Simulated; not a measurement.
# Simulated STM of Mg(0001)-(2x2)-Gd, hcp site, part 3 of 5

What would an STM show on Mg(0001)-(2x2)-Gd, hcp site at several biases?

Plane-wave DFT, PBE-D3(BJ), built-in PAW (the session's first sound run).

So far, work function, upper face (eV): step 2 (relaxing the slab) 2.55; step 3 (band densities for the images) 2.50.

**4. Another functional: hamiltonian.xc = "r2scan"**

This step: plane-wave DFT, r2SCAN, built-in PAW; Tersoff-Hamann images, but for the change named below.

The geometry is kept and the functional is r2SCAN; other changes against the main runs: but for the change named below files, cutoff 420 → 500 and no dispersion term, which doesn't act on the electrons.

input.yaml reads:

```yaml
crystal:
  lattice:
    - [6.42, 0.0, 0.0]
    - [3.21, 5.5598830923, 0.0]
    - [0.0, 0.0, 27.7137742284]
  atoms:
    - { symbol: Mg, position: [0.3333333333, 0.3333333333, 0.3067066914] }
    - { symbol: Mg, position: [0.3333333333, 0.8333333333, 0.3067066914] }
    - { symbol: Mg, position: [0.8333333333, 0.3333333333, 0.3067066914] }
    - { symbol: Mg, position: [0.8333333333, 0.8333333333, 0.3067066914] }
    - { symbol: Mg, position: [0.0, 0.0, 0.4007581179] }
    - { symbol: Mg, position: [0.0, 0.5, 0.4007581179] }
    - { symbol: Mg, position: [0.5, 0.0, 0.4007581179] }
    - { symbol: Mg, position: [0.5, 0.5, 0.4007581179] }
    - { symbol: Mg, position: [0.3333333333, 0.3333333333, 0.4926511725] }
    - { symbol: Mg, position: [0.3288079721, 0.8355960139, 0.4944374043] }
    - { symbol: Mg, position: [0.8355960139, 0.3288079721, 0.4944374043] }
    - { symbol: Mg, position: [0.8355960139, 0.8355960139, 0.4944374043] }
    - { symbol: Mg, position: [0.0, 0.0, 0.6035553437] }
    - { symbol: Mg, position: [-0.0030738278, 0.5015369139, 0.5840390711] }
    - { symbol: Mg, position: [0.5015369139, -0.0030738278, 0.5840390711] }
    - { symbol: Mg, position: [0.5015369139, 0.5015369139, 0.5840390711] }
    - { symbol: Gd, position: [0.3333333333, 0.3333333333, 0.6777701271], spin: 7.0 }
magnetization:
  spin_polarized: true
kpoints:
  mp_grid: { grid: [12, 12, 1] }
hamiltonian:
  xc: r2scan
scf:
  occupations: { method: fermi_dirac, width: 0.05 }
  convergence: { dr2_threshold: 1.0e-09 }
  n_extra_bands: 33
efield:
  axis: 3
  dipole_correction: true
  ramp_position: 0.97
  ramp_width: 0.06
output:
  band_densities: [{ e_range: [-0.4, 0] }, { e_range: [0, 0.4] }]
  write_potential: true
  write_density: true
  volumetric_format: npy
```

Run with:

```bash
$ dft run input.yaml --threads 4 --pin off --max-ram 12288MiB --backend cpu --events-out ev --progress --plain --runs-dir out
```

Numbers of over 12 decimals in the logs are rounded to 6 here.

What it wrote:

```text
[...]
Crystal: 17 atoms, lattice volume = 989.228 Å³
Basis set: ecut = 500 eV, 25127 PW (Γ), exchange–correlation on 192×192×864 points (64 copies of the dense FFT grid, shifted against one another)
Bands: 122, of which v1, the nominal top of the filled ones, is band 89 counted from 1 (88 counted from 0)
Symmetry: 6 space group operations
k-points: 19 of 144 (time reversal used)
[...]
Starting moments: Σ|m| = 7 μB on 1 of 17 sites
[...]
SCF iter   1: F=—  HF=-40164.413840 eV  |F-HF|=—  |Δ(HF+E_count)|=         —  Δρ=8.33e-3 (↑6.94e-3 ↓8.33e-3)  dr2=1.64e1  dr2_τ=1.45e-2  dr2_m=1.87e-1  M=7.008 μB ∫|m|=7.195 μB  β_m=1.00  ethr=3.10e-3  p=-0.000 e·Å  D=-1.68e-9 V/Å  ΔV_dip=0.00 eV  dr2_dipole=3.04e0  V_vac-E_F(+/−)=4.54/4.54 eV  ⟨swp⟩=11.8  Hψ=25125  notcnv=0  defer=199
[...]
SCF iter  22: F=-40164.246356 eV  HF=-40164.246356 eV  |F-HF|=5.09e-10  |Δ(HF+E_count)|=   3.67e-9  Δρ=5.94e-8 (↑5.44e-8 ↓5.94e-8)  dr2=2.80e-10  dr2_τ=1.41e-12  dr2_m=1.93e-12  M=8.866 μB ∫|m|=9.336 μB  ethr=1.00e-12  p=0.247 e·Å  D=4.52e-2 V/Å  ΔV_dip=-1.25 eV  dr2_dipole=2.32e-11  V_vac-E_F(+/−)=2.56/3.82 eV  ⟨swp⟩=6.0  Hψ=11455  notcnv=0
SCF 1 converged in 22 iterations: F = -40164.246356 eV  dr2 = 2.80e-10
[...]
this state was not tested for a lower state beside it, because the mixer in use, unlike msr1, does not test its closes by its own steps (another_mixer; see scf.mixing.algorithm and scf.lower_state_search)
SCF converged after 22 iterations
Magnetization: 8.8664 μB (93.4332 up, 84.5668 down)
Absolute magnetization: 9.3364 μB (∫|ρ↑−ρ↓|, with the PAW one-centre terms)
[...]
Per-site moments (μB) at R_I (Å): [(-0.00272585, 1.319268), (-0.000613903, 1.319268), (-0.000613903, 1.319268), (-0.000613903, 1.319268), (0.000194117, 1.309800), (-0.0024614, 1.299237), (-0.0024614, 1.299237), (-0.0024614, 1.299237), (-0.00336603, 1.298748), (-0.00195134, 1.279235), (-0.00195134, 1.279235), (-0.00195134, 1.279235), (-0.029891, 1.342808), (0.046027, 1.279235), (0.046027, 1.279235), (0.046027, 1.279235), (7.776481, 1.320392)]
Free energy (F): -40164.246356 eV
[...]
Internal energy: -40164.177838 eV  (E = F + TS)
E sigma→0 (E₀):  -40164.212097 eV
Entropy (-TS):   -0.068518 eV (-4.030 meV/atom)
Fermi energy:    0.696508 eV
Dipole field:    D = 0.045215 V/Å  (p = 0.247185 e·Å, saw-weighted, corrected)
Work function:   Φ+ = 2.5635 eV   Φ− = 3.8166 eV
[...]
--- Band table (eV; the first three rows and the last of 38) ---
  k-point 0 ↑: bands = [... 85 lower, -1.0551, -0.7063, -0.6574, -0.6574, -0.4472, -0.4472, -0.4238, -0.0045, ... 29 higher]
  k-point 1 ↑: bands = [... 85 lower, -0.8781, -0.8179, -0.7602, -0.4516, -0.2905, -0.2451, -0.1898, -0.0670, ... 29 higher]
  k-point 2 ↑: bands = [... 85 lower, -0.9321, -0.7892, -0.3642, -0.3366, -0.2385, -0.1471, 0.0971, 0.1715, ... 29 higher]
  k-point 18 ↓: bands = [... 85 lower, 0.8910, 1.0234, 1.0497, 1.1148, 1.1698, 1.2069, 1.2469, 1.2688, ... 29 higher]
--- Band densities, each state counted as filled ---
  window                                       electrons  max residual (eV)  cut levels
  e_range: [-0.4, 0]                 1.958333 + 1.486111             4.8e-6           0
  e_range: [0, 0.4]                  1.923611 + 1.159722             2.1e-4           0
```

Elapsed: 10 min, on 4 threads of Arm Neoverse V2, shared host; peak memory 8.8 GiB; 39 min of CPU time.

This step gave:

| Quantity | Value |
| --- | --- |
| energy at zero smearing | -40164.2121 eV |
| total moment | 8.866 μB |
| work function, upper face | 2.564 eV |
| work function, lower face | 3.817 eV |
| dipole along the normal | 0.2472 e·Å |
| decay constant at -0.4 V | 0.8160 Å⁻¹ |
| decay constant at +0.4 V | 0.7796 Å⁻¹ |
| step between the vacuum levels | -1.253 eV |

Tip height over the top atom over a1 and a2. Constant current at the density 1.799e-04 e/Å^3, sample bias -0.4 V.

Ten even steps from '_' (3.03 Å) to '@' (3.71 Å):
```
++++++++++************++++++++************++++++
++++++++++++++++++++++==========++++++++++++++++
********++++++++========--------========++++++++
************++++====----::::::::::----====++++**
****####******++====--::::........::::--====++**
**##########****++==--::::..______..::::--==++**
**####%%%%####****++==--::..________..::--==++**
####%%%%%%%%%%####**++==::..__________..::==++**
####%%%%@@@@%%%%####**==--::..________..::--==**
**##%%@@@@@@@@@@%%##**++==--::..______..::--==++
**##%%@@@@@@@@@@@@%%##**++==--::........::--==++
**##%%@@@@@@@@@@@@@@%%##**++==--::::::::::--==++
**##%%@@@@@@@@@@@@@@@@%%##**++====--::::--====++
**##%%@@@@@@@@@@@@@@@@@@%%##****++==------==++**
####%%@@@@@@@@@@@@@@@@@@@@%%####**++========++**
####%%@@@@@@@@@@@@@@@@@@@@@@%%####**++======++**
**##%%@@@@@@@@@@@@@@@@@@@@@@@@%%##****++++++++**
**##%%%%@@@@@@@@@@@@@@@@@@@@@@%%%%##****++++++**
**####%%@@@@@@@@@@@@@@@@@@@@@@@@%%####****++++**
****##%%%%@@@@@@@@@@@@@@@@@@@@@@%%%%##****++++++
****####%%%%%%@@@@@@@@@@@@@@@@%%%%%%####****++++
++****######%%%%%%%%%%%%%%%%%%%%%%######****++++
++++******############################******++++
++++++**********####**********####**********++++
```
Columns: a1 from 0 to 0.958; rows upwards: a2 from 0 to 0.958.

Tip height over the top atom over a1 and a2. Constant current at the density 2.440e-04 e/Å^3, sample bias -0.4 V, tip polarisation 0.4 along the up spin.

Values in Å, 12 rows by 16 columns, each cell a mean:
```
3.43 3.43 3.44 3.44 3.44 3.43 3.42 3.41 3.40 3.40 3.41 3.42 3.43 3.44 3.44 3.43
3.46 3.47 3.46 3.45 3.41 3.38 3.33 3.29 3.26 3.24 3.26 3.29 3.33 3.37 3.41 3.44
3.50 3.53 3.53 3.51 3.46 3.41 3.32 3.25 3.17 3.12 3.11 3.15 3.22 3.29 3.38 3.44
3.52 3.57 3.60 3.60 3.56 3.50 3.40 3.31 3.19 3.10 3.05 3.06 3.13 3.22 3.34 3.43
3.52 3.59 3.64 3.65 3.64 3.60 3.51 3.43 3.30 3.20 3.10 3.07 3.10 3.18 3.31 3.42
3.52 3.59 3.65 3.68 3.68 3.66 3.61 3.54 3.44 3.34 3.23 3.17 3.16 3.20 3.31 3.41
3.52 3.59 3.65 3.68 3.69 3.69 3.67 3.63 3.56 3.49 3.39 3.31 3.26 3.27 3.34 3.42
3.53 3.59 3.65 3.68 3.69 3.69 3.69 3.68 3.64 3.60 3.52 3.44 3.37 3.35 3.38 3.44
3.52 3.58 3.64 3.67 3.69 3.69 3.69 3.69 3.68 3.66 3.60 3.54 3.46 3.42 3.41 3.45
3.49 3.55 3.61 3.65 3.67 3.67 3.67 3.67 3.67 3.67 3.64 3.59 3.52 3.47 3.43 3.44
3.45 3.49 3.55 3.58 3.61 3.62 3.62 3.62 3.62 3.62 3.61 3.59 3.54 3.49 3.45 3.43
3.43 3.44 3.47 3.50 3.53 3.53 3.53 3.53 3.53 3.53 3.54 3.53 3.51 3.48 3.45 3.43
```
Columns: a1 from 0 to 0.958; rows upwards: a2 from 0 to 0.958.

Tip height over the top atom over a1 and a2. Constant current at the density 3.257e-04 e/Å^3, sample bias +0.4 V.

Ten even steps from '_' (2.81 Å) to '@' (3.92 Å):
```
______..::::--==++++++********++++++==--::::..__
______....::----====++++++++++++++====----::....
........::::::----====================----::::::
::::::::::::------------==========------------::
------------------------------------------------
======++============----------------------======
++++++++++++++++++====--------------------====++
++**************++++++====------::------====++++
****############****++++====------------====++++
**####%%%%%%%%%%####****++====----------====++**
**##%%%%%%%%%%%%%%%%##****++====--------====++**
####%%%%%%@@@@@@%%%%%%####**++====------====++**
**##%%%%@@@@@@@@@@@@%%%%##****++==--------==++**
**##%%%%@@@@@@@@@@@@@@%%%%##**++++==------==++++
**##%%%%@@@@@@@@@@@@@@@@%%%%##**++====----====++
++**##%%%%@@@@@@@@@@@@@@%%%%##**++++==------==++
++**##%%%%@@@@@@@@@@@@@@@@%%%%##**++==--------==
==++**##%%%%@@@@@@@@@@@@@@%%%%##**++==----::----
--==++**##%%%%@@@@@@@@@@@@%%%%##**++==--::::::::
::--==++**##%%%%%%@@@@@@%%%%%%##**++==--::::..::
..::--++++**##%%%%%%%%%%%%%%%%##**++++--::......
__..::--==++**####%%%%%%%%%%####**++==--::..____
____..::--==++****############****++==--::..____
______..::--==++++******##******++++==--::..____
```
Columns: a1 from 0 to 0.958; rows upwards: a2 from 0 to 0.958.

Tip height over the top atom over a1 and a2. Constant current at the density 4.283e-04 e/Å^3, sample bias +0.4 V, tip polarisation 0.4 along the up spin.

Ten even steps from '0' (2.75 Å) to '9' (3.93 Å):
```
000123345566666655433210
101112334455555554433211
211222333444455444433322
333333333344444444433333
444444333333333333333333
455555444443333333334444
556666555444333333334445
666666666554433333334455
677777777665443333334456
677888887766554333334556
778888888877655433334556
778899999887765443334456
778899999988776544334456
678899999998876654434456
678899999999887654433445
677899999999987765433345
567889999999988765433334
456788999999988765433333
456678899999988766543223
345667889999988766543212
234566788888888766543211
113456677888887766543110
001345567777777765543100
001234456667776665443210
```
Columns: a1 from 0 to 0.958; rows upwards: a2 from 0 to 0.958.

Site moment by atom:

```tsv
atom	site moment (μB)
Mg1	0.00
Mg2	0.00
Mg3	0.00
Mg4	0.00
Mg5	0.00
Mg6	0.00
Mg7	0.00
Mg8	0.00
Mg9	0.00
Mg10	0.00
Mg11	0.00
Mg12	0.00
Mg13	-0.03
Mg14	0.05
Mg15	0.05
Mg16	0.05
Gd17	7.78
```

The work function comes to 2.56 eV, +0.06 eV from the first level.

[end of part 3 of 5]

[Logs are printed without paths, hosts, clocks, repeated set-up lines and the standing remarks that a program may print on its own settings, such as how far it seeks lower states.]

[Hosts, paths, dates, database ids (printed as entryN), source tags and the programs' standing remarks are cut or masked in the printed files.]
